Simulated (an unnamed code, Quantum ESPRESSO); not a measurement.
# Work function of Zr(0001), 4 layers, one monolayer of Ga on top sites, part 3 of 5

Wanted: work functions and the surface dipole of Zr(0001), 4 layers, one monolayer of Ga on top sites at several levels, with their cost.

Quantum ESPRESSO 7.5; plane-wave DFT, PBE, GBRV ultrasoft pseudopotentials; geometry and cross-check by the unnamed code with PAW datasets.

So far. Step 4 (Electrostatic potential): The vacuum is flat to 1.0 meV/Å, so its level is well defined. Inside the slab the curve depends on the local part of the pseudopotentials; only the vacuum level has a meaning of its own. Step 5 (Planar and running averages): Where the running mean is not flat inside, average.x's window, rounded to the grid, doesn't match the spacings there.

## 6. Density by pp.x

The density shows how far the electrons spill into the vacuum.

File rho.in:

```
&inputpp
  prefix = 'scf'
  outdir = './out'
  filplot = 'rho.dat'
  plot_num = 0
/
```

Command:

```bash
OMP_NUM_THREADS=1 mpirun -n 4 pp.x -in rho.in > rho.out
```

Output:

```text
[banner, memory and clock lines left out]
Program POST-PROC v.7.5 starts

          URL

     ./out/scf.save/

     IMPORTANT: XC functional enforced from input :
     Exchange-correlation= PBE
                           (   1   4   3   4   0   0   0)
     Any further DFT definition will be discarded
     Please, verify this is what you really want

     Check: negative core charge=   -0.000001

     negative rho (up, down):  2.379E-01 0.000E+00

     Adding external electric field

     Computed dipole along edir(3) :
        Dipole               -0.0162 Ry au,         -0.0411 Debye
        Dipole field         -0.0001 Ry au,

        Potential amp.        0.0121 Ry
        Total length         48.4703 bohr

     Calling punch_plot, plot_num =   0
     Writing data to file  rho.dat
     Message from routine chdens:
     namelist plot not found or invalid, exiting
```

Hardware: 4 MPI ranks of Arm Neoverse V2, shared host.

Read from the output:

* electrons by integration: 67.00 e

The valence density, planar mean oscillates, so the rows of the table below give means over windows of 1 Å about each position, cut where the curve ends. Its maxima inside the range that stand out by 2 % of the span (Å: e/Å³): 8.5: 0.896, 10.7: 0.896, 13.7: 0.897, 15.8: 0.905, 18.9: 3.14. Its minima: 9.6: 0.175, 12.2: 0.163, 14.8: 0.187, 17.5: 0.103.

Mean over planes. Table of valence density, planar mean by z; means over each step:

z (Å), valence density, planar mean (e/Å³) and a bar:
```
        4       0.00 
        5       0.00 
        6       0.01 
        7       0.09 ##
        8       0.73 ############
        9       0.47 ########
       10       0.36 ######
       11       0.82 ##############
       12       0.23 ####
       13       0.60 ##########
       14       0.62 ###########
       15       0.29 #####
       16       0.84 ##############
       17       0.23 ####
       18       0.23 ####
       19       1.77 ##############################
       20       0.10 ##
       21       0.01 
       22       0.00 
       23       0.00
```

Valence density in the ca plane at fractional y = 0.000, with atoms of Zr and Ga within 0.2 Å of it. It is the smooth field of the valence electrons, not physical close to the nuclei.

Ten steps, logarithmic in the rise over the least value, from '0' (-1 e/Å³) to '9' (63 e/Å³), each cell a mean:
```
22344432222222223444322236852221111111111111
22233322222222222333222223322211111111111111
22222222222222222222222222222111111111111111
22222222222222222222222222222111111111111111
22222222222222222222222222222111111111111111
22223222222222222232222222222211111111111111
22344422222222223444222224642211111111111111
22430432222222223404322238973221111111111111
```
Columns run along c (16.0 Å, from fractional 0.35 to 0.95 of the cell), rows up along a (3.2 Å). Atoms in or near the plane, at fractional coordinates: Zr at (0.41, 0.00), Zr at (0.60, 0.00), Ga at (0.71, 0.00).

The density integrates to 67.000 electrons, as the 67 of the input ask.

## 7. Projected density of states

Projections on atomic orbitals tell which layers and orbitals hold the states near the zero of energy.

File pdos.in:

```
&projwfc
  prefix = 'scf'
  outdir = './out'
  filpdos = 'pdos'
  Emin = -3.89
  Emax = 8.11
  DeltaE = 0.1
  ngauss = 0
  degauss = 0.01
/
```

Command:

```bash
OMP_NUM_THREADS=1 mpirun -n 4 projwfc.x -in pdos.in > pdos.out
```

Output:

```text
[banner, memory and clock lines left out]
Program PROJWFC v.7.5 starts

          URL

     ./out/scf.save/

     IMPORTANT: XC functional enforced from input :
     Exchange-correlation= PBE
                           (   1   4   3   4   0   0   0)
     Any further DFT definition will be discarded
     Please, verify this is what you really want

     Check: negative core charge=   -0.000001

     negative rho (up, down):  2.379E-01 0.000E+00

     Adding external electric field

     Computed dipole along edir(3) :
        Dipole               -0.0162 Ry au,         -0.0411 Debye
        Dipole field         -0.0001 Ry au,

        Potential amp.        0.0121 Ry
        Total length         48.4703 bohr

     Gaussian broadening (read from input): ngauss,degauss=   0    0.010000

     Calling projwave ....
     one sub-group per band group will be used

     linear algebra parallelized on   4 procs

  Problem Sizes
  natomwfc =           64
  nx       =           32
  nbnd     =           41
  nkstot   =           74
  npwx     =         1833
  nkb      =           90

     Atomic states used for projection
     (read from pseudopotential files):

     state #   1: atom   1 (Zr ), wfc  1 (l=0 m= 1)
     state #   2: atom   1 (Zr ), wfc  2 (l=1 m= 1)
     state #   3: atom   1 (Zr ), wfc  2 (l=1 m= 2)
     state #   4: atom   1 (Zr ), wfc  2 (l=1 m= 3)
     state #   5: atom   1 (Zr ), wfc  3 (l=2 m= 1)
     state #   6: atom   1 (Zr ), wfc  3 (l=2 m= 2)
     state #   7: atom   1 (Zr ), wfc  3 (l=2 m= 3)
     state #   8: atom   1 (Zr ), wfc  3 (l=2 m= 4)
     state #   9: atom   1 (Zr ), wfc  3 (l=2 m= 5)
     state #  10: atom   1 (Zr ), wfc  4 (l=0 m= 1)
     state #  11: atom   1 (Zr ), wfc  5 (l=1 m= 1)
     state #  12: atom   1 (Zr ), wfc  5 (l=1 m= 2)
     state #  13: atom   1 (Zr ), wfc  5 (l=1 m= 3)
     state #  14: atom   2 (Zr ), wfc  1 (l=0 m= 1)
     state #  15: atom   2 (Zr ), wfc  2 (l=1 m= 1)
     state #  16: atom   2 (Zr ), wfc  2 (l=1 m= 2)
     state #  17: atom   2 (Zr ), wfc  2 (l=1 m= 3)
     state #  18: atom   2 (Zr ), wfc  3 (l=2 m= 1)
     state #  19: atom   2 (Zr ), wfc  3 (l=2 m= 2)
     state #  20: atom   2 (Zr ), wfc  3 (l=2 m= 3)
     state #  21: atom   2 (Zr ), wfc  3 (l=2 m= 4)
     state #  22: atom   2 (Zr ), wfc  3 (l=2 m= 5)
     state #  23: atom   2 (Zr ), wfc  4 (l=0 m= 1)
     state #  24: atom   2 (Zr ), wfc  5 (l=1 m= 1)
     state #  25: atom   2 (Zr ), wfc  5 (l=1 m= 2)
     state #  26: atom   2 (Zr ), wfc  5 (l=1 m= 3)
     state #  27: atom   3 (Zr ), wfc  1 (l=0 m= 1)
     state #  28: atom   3 (Zr ), wfc  2 (l=1 m= 1)
     state #  29: atom   3 (Zr ), wfc  2 (l=1 m= 2)
     state #  30: atom   3 (Zr ), wfc  2 (l=1 m= 3)
     state #  31: atom   3 (Zr ), wfc  3 (l=2 m= 1)
     state #  32: atom   3 (Zr ), wfc  3 (l=2 m= 2)
     state #  33: atom   3 (Zr ), wfc  3 (l=2 m= 3)
     state #  34: atom   3 (Zr ), wfc  3 (l=2 m= 4)
     state #  35: atom   3 (Zr ), wfc  3 (l=2 m= 5)
     state #  36: atom   3 (Zr ), wfc  4 (l=0 m= 1)
     state #  37: atom   3 (Zr ), wfc  5 (l=1 m= 1)
     state #  38: atom   3 (Zr ), wfc  5 (l=1 m= 2)
     state #  39: atom   3 (Zr ), wfc  5 (l=1 m= 3)
     state #  40: atom   4 (Zr ), wfc  1 (l=0 m= 1)
     state #  41: atom   4 (Zr ), wfc  2 (l=1 m= 1)
     state #  42: atom   4 (Zr ), wfc  2 (l=1 m= 2)
     state #  43: atom   4 (Zr ), wfc  2 (l=1 m= 3)
     state #  44: atom   4 (Zr ), wfc  3 (l=2 m= 1)
     state #  45: atom   4 (Zr ), wfc  3 (l=2 m= 2)
     state #  46: atom   4 (Zr ), wfc  3 (l=2 m= 3)
     state #  47: atom   4 (Zr ), wfc  3 (l=2 m= 4)
     state #  48: atom   4 (Zr ), wfc  3 (l=2 m= 5)
     state #  49: atom   4 (Zr ), wfc  4 (l=0 m= 1)
     state #  50: atom   4 (Zr ), wfc  5 (l=1 m= 1)
     state #  51: atom   4 (Zr ), wfc  5 (l=1 m= 2)
     state #  52: atom   4 (Zr ), wfc  5 (l=1 m= 3)
     state #  53: atom   5 (Ga ), wfc  1 (l=1 m= 1)
     state #  54: atom   5 (Ga ), wfc  1 (l=1 m= 2)
     state #  55: atom   5 (Ga ), wfc  1 (l=1 m= 3)
     state #  56: atom   5 (Ga ), wfc  2 (l=2 m= 1)
     state #  57: atom   5 (Ga ), wfc  2 (l=2 m= 2)
     state #  58: atom   5 (Ga ), wfc  2 (l=2 m= 3)
     state #  59: atom   5 (Ga ), wfc  2 (l=2 m= 4)
     state #  60: atom   5 (Ga ), wfc  2 (l=2 m= 5)
     state #  61: atom   5 (Ga ), wfc  3 (l=0 m= 1)
     state #  62: atom   5 (Ga ), wfc  4 (l=1 m= 1)
     state #  63: atom   5 (Ga ), wfc  4 (l=1 m= 2)
     state #  64: atom   5 (Ga ), wfc  4 (l=1 m= 3)

[... projections of each state ...]
Lowdin Charges:

     Atom #   1: total charge =  11.9753, s =  2.3574,
     Atom #   1: total charge =  11.9753, p =  6.7483, pz=  2.2132, px=  2.2676, py=  2.2676,
     Atom #   1: total charge =  11.9753, d =  2.8696, dz2=  0.5063, dxz=  0.5457, dyz=  0.5457, dx2-y2=  0.6360, dxy=  0.6360,
     Atom #   2: total charge =  12.0032, s =  2.2639,
     Atom #   2: total charge =  12.0032, p =  6.8267, pz=  2.2702, px=  2.2782, py=  2.2782,
     Atom #   2: total charge =  12.0032, d =  2.9126, dz2=  0.6239, dxz=  0.5462, dyz=  0.5462, dx2-y2=  0.5981, dxy=  0.5981,
     Atom #   3: total charge =  12.0105, s =  2.2610,
     Atom #   3: total charge =  12.0105, p =  6.8252, pz=  2.2655, px=  2.2799, py=  2.2799,
     Atom #   3: total charge =  12.0105, d =  2.9243, dz2=  0.6301, dxz=  0.5555, dyz=  0.5555, dx2-y2=  0.5917, dxy=  0.5917,
     Atom #   4: total charge =  12.1906, s =  2.3145,
     Atom #   4: total charge =  12.1906, p =  6.9604, pz=  2.3453, px=  2.3076, py=  2.3076,
     Atom #   4: total charge =  12.1906, d =  2.9156, dz2=  0.6562, dxz=  0.5040, dyz=  0.5040, dx2-y2=  0.6257, dxy=  0.6257,
     Atom #   5: total charge =  18.7672, s =  1.4890,
     Atom #   5: total charge =  18.7672, p =  7.2838, pz=  2.4521, px=  2.4159, py=  2.4159,
     Atom #   5: total charge =  18.7672, d =  9.9944, dz2=  1.9979, dxz=  1.9993, dyz=  1.9993, dx2-y2=  1.9990, dxy=  1.9990,
     Spilling Parameter:   0.0008
```

Numbers from this step:

```
spilling of the projection : 8.00e-4
```

Projected DOS an atom over height of the atomic layer and energy from the Fermi level. Columns are the atomic layers from the bottom up.

Values in states/eV, 22 rows by 5 columns, each cell a mean:
```
1.97 1.99 1.85 1.67 0.52
2.20 1.20 1.17 1.45 0.44
2.51 1.23 1.30 1.38 0.38
1.47 0.97 0.84 1.27 0.53
1.58 1.85 1.77 1.92 1.07
1.39 1.14 1.19 1.32 0.57
0.88 0.94 0.96 0.93 0.26
1.23 1.45 1.55 1.27 0.19
0.86 1.22 1.21 0.74 0.09
0.47 0.65 0.70 0.45 0.06
0.31 0.39 0.38 0.29 0.22
0.16 0.17 0.17 0.21 0.40
0.14 0.18 0.18 0.25 0.62
0.07 0.13 0.12 0.15 0.38
0.05 0.08 0.08 0.12 0.32
0.01 0.01 0.01 0.11 0.36
0.00 0.00 0.00 0.08 0.25
0.00 0.00 0.00 0.12 0.34
0.00 0.00 0.00 0.13 0.32
0.00 0.00 0.00 0.11 0.24
0.00 0.00 0.01 0.12 0.23
0.00 0.00 0.00 0.01 0.03
```
Columns: height of the atomic layer (Å) from 8.3 to 18.9 (not evenly spaced); rows upwards: energy from the Fermi level (eV) from -8.00 to 1.000.

The atomic orbitals miss 0.1 % of the occupied states; for empty states the projections can miss much more.

## 8. Self-consistent run: open boundaries by the effective screening medium

Open boundaries by another road: assume_isolated = 'esm' with bc1, the slab centred on z = 0.

File esm.in:

```
&control
  prefix = 'esm'
  outdir = './out'
  pseudo_dir = './pseudo'
  calculation = 'scf'
  tprnfor = .true.
/
&system
  ibrav = 0
  nat = 5
  ntyp = 2
  ecutwfc = 40
  ecutrho = 200
  occupations = 'smearing'
  smearing = 'mv'
  degauss = 0.02
  assume_isolated = 'esm'
  esm_bc = 'bc1'
/
&electrons
  conv_thr = 1e-07
  mixing_beta = 0.4
  electron_maxstep = 120
  mixing_mode = 'local-TF'
/
ATOMIC_SPECIES
  Zr  91.2240  zr_pbe_v1.uspp.F.UPF
  Ga  69.7230  ga_pbe_v1.4.uspp.F.UPF
CELL_PARAMETERS angstrom
  3.22999999998630 0.00000000000000 0.00000000000000
  1.61499999999315 2.79726205421187 0.00000000000000
  0.00000000000000 0.00000000000000 26.71808500000000
ATOMIC_POSITIONS crystal
  Zr  0.666666666667 0.666666666667 -0.198229151754
  Zr  0.000000000000 0.000000000000 -0.101938755154
  Zr  0.666666666667 0.666666666667 -0.003242353526
  Zr  -0.000000000000 0.000000000000 0.090019284549
  Ga  -0.000000000000 0.000000000000 0.198229151754
K_POINTS automatic
  12 12 1 0 0 0
```

Command:

```bash
OMP_NUM_THREADS=1 mpirun -n 4 pw.x -nk 4 -in esm.in > esm.out
```

Output:

```text
[banner, memory and clock lines left out]
Program PWSCF v.7.5 starts

          URL

     Message from routine setup:
     using ibrav=0 with symmetry is DISCOURAGED, use correct ibrav instead

     G-vector sticks info

     bravais-lattice index     =            0
     lattice parameter (alat)  =       6.1038  a.u.
     unit-cell volume          =    1629.0620 (a.u.)^3
     number of atoms/cell      =            5
     number of atomic types    =            2
     number of electrons       =        67.00
     number of Kohn-Sham states=           41
     kinetic-energy cutoff     =      40.0000  Ry
     charge density cutoff     =     200.0000  Ry
     scf convergence threshold =      1.0E-07
     mixing beta               =       0.4000
     number of iterations used =            8  local-TF  mixing
     Exchange-correlation=  SLA  PW   PBX  PBC
                           (   1   4   3   4   0   0   0)

     Effective Screening Medium Method
     Boundary Conditions: Vacuum-Slab-Vacuum
     total charge in unit cell        =   0.0000
     grid points for fit at edges     =        4

     celldm(1)=   6.103815  celldm(2)=   0.000000  celldm(3)=   0.000000
     celldm(4)=   0.000000  celldm(5)=   0.000000  celldm(6)=   0.000000

     crystal axes: (cart. coord. in units of alat)
               a(1) = (   1.000000   0.000000   0.000000 )
               a(2) = (   0.500000   0.866025   0.000000 )
               a(3) = (   0.000000   0.000000   8.271853 )

     reciprocal axes: (cart. coord. in units 2 pi/alat)
               b(1) = (  1.000000 -0.577350  0.000000 )
               b(2) = (  0.000000  1.154701  0.000000 )
               b(3) = (  0.000000  0.000000  0.120892 )

     PseudoPot. # 1 for Zr read from file:
     ./pseudo/zr_pbe_v1.uspp.F.UPF
     Pseudo is Ultrasoft + core correction, Zval = 12.0
     Generated by new atomic code, or converted to UPF format
     Using radial grid of  887 points,  6 beta functions with:
                l(1) =   0
                l(2) =   0
                l(3) =   1
                l(4) =   1
                l(5) =   2
                l(6) =   2
     Q(r) pseudized with  6 coefficients,  rinner =    1.200   1.200   1.200
                                                       1.200   1.200

     PseudoPot. # 2 for Ga read from file:
     ./pseudo/ga_pbe_v1.4.uspp.F.UPF
     Pseudo is Ultrasoft + core correction, Zval = 19.0
     Generated by new atomic code, or converted to UPF format
     Using radial grid of  871 points,  6 beta functions with:
                l(1) =   0
                l(2) =   0
                l(3) =   1
                l(4) =   1
                l(5) =   2
                l(6) =   2
     Q(r) pseudized with  8 coefficients,  rinner =    1.250   1.250   1.250
                                                       1.250   1.250

[...]
ethr =  1.00E-02,  avg # of iterations =  1.0

     negative rho (up, down):  2.526E+00 0.000E+00

     total energy              =    -816.33877519 Ry
     estimated scf accuracy    <      51.36609283 Ry

     iteration #113     ecut=    40.00 Ry     beta= 0.40
     Davidson diagonalization with overlap
     ethr =  1.00E-02,  avg # of iterations =  1.2

     negative rho (up, down):  1.676E+00 0.000E+00

     total energy              =    -810.86010593 Ry
     estimated scf accuracy    <      78.93445688 Ry

     iteration #114     ecut=    40.00 Ry     beta= 0.40
     Davidson diagonalization with overlap
     ethr =  1.00E-02,  avg # of iterations = 16.3

     negative rho (up, down):  1.726E+00 0.000E+00

     total energy              =    -812.06236148 Ry
     estimated scf accuracy    <      36.47935716 Ry

     iteration #115     ecut=    40.00 Ry     beta= 0.40
     Davidson diagonalization with overlap
     ethr =  1.00E-02,  avg # of iterations =  1.9

     negative rho (up, down):  1.660E+00 0.000E+00

     total energy              =    -813.34064167 Ry
     estimated scf accuracy    <      12.96740057 Ry

     iteration #116     ecut=    40.00 Ry     beta= 0.40
     Davidson diagonalization with overlap
     ethr =  1.00E-02,  avg # of iterations =  1.0

     negative rho (up, down):  1.155E+00 0.000E+00

     total energy              =    -811.84546189 Ry
     estimated scf accuracy    <      16.55082100 Ry

     iteration #117     ecut=    40.00 Ry     beta= 0.40
     Davidson diagonalization with overlap
     ethr =  1.00E-02,  avg # of iterations =  4.7

     negative rho (up, down):  1.517E+00 0.000E+00

     total energy              =    -812.70992491 Ry
     estimated scf accuracy    <       8.80267982 Ry

     iteration #118     ecut=    40.00 Ry     beta= 0.40
     Davidson diagonalization with overlap
     ethr =  1.00E-02,  avg # of iterations =  1.0

     negative rho (up, down):  1.379E+00 0.000E+00

     total energy              =    -809.52142727 Ry
     estimated scf accuracy    <      10.95576488 Ry

     iteration #119     ecut=    40.00 Ry     beta= 0.40
     Davidson diagonalization with overlap
     c_bands:  5 eigenvalues not converged
     c_bands:  3 eigenvalues not converged
     c_bands:  1 eigenvalues not converged
     c_bands:  2 eigenvalues not converged
     ethr =  1.00E-02,  avg # of iterations = 31.2

     negative rho (up, down):  1.060E+00 0.000E+00

     total energy              =    -823.15634238 Ry
     estimated scf accuracy    <     609.80222819 Ry

     iteration #120     ecut=    40.00 Ry     beta= 0.40
     Davidson diagonalization with overlap
     ethr =  1.00E-02,  avg # of iterations =  2.7

     negative rho (up, down):  1.005E+00 0.000E+00

     total energy              =    -826.96950028 Ry
     estimated scf accuracy    <     553.71481477 Ry

     End of self-consistent calculation

     convergence NOT achieved after 120 iterations: stopping

     XML data file, charge density

Note: The following floating-point exceptions are signalling: IEEE_DIVIDE_BY_ZERO IEEE_UNDERFLOW_FLAG
Note: The following floating-point exceptions are signalling: IEEE_DIVIDE_BY_ZERO IEEE_UNDERFLOW_FLAG
Note: The following floating-point exceptions are signalling: IEEE_DIVIDE_BY_ZERO IEEE_UNDERFLOW_FLAG
Note: The following floating-point exceptions are signalling: IEEE_DIVIDE_BY_ZERO IEEE_UNDERFLOW_FLAG
```

The run ended without convergence. The estimated SCF accuracy went from 3.85e+03 Ry in the first cycle kept to 8.8 Ry at best and 554 Ry in the last.

More iterations help only where the error still falls; otherwise the mixing, the start or the set-up has to change.

[end of part 3 of 5]

[Logs are printed without paths, hosts, clocks, repeated set-up lines and the standing remarks that a program may print on its own settings, such as how far it seeks lower states.]

[Hosts, paths, dates, database ids (printed as entryN), source tags and the programs' standing remarks are cut or masked in the printed files.]

[Maps of the electrostatic potential energy from the unnamed code leave out the sawtooth potential of an applied field or a dipole correction, so their vacuum need not be flat; planar profiles and work functions include it.]
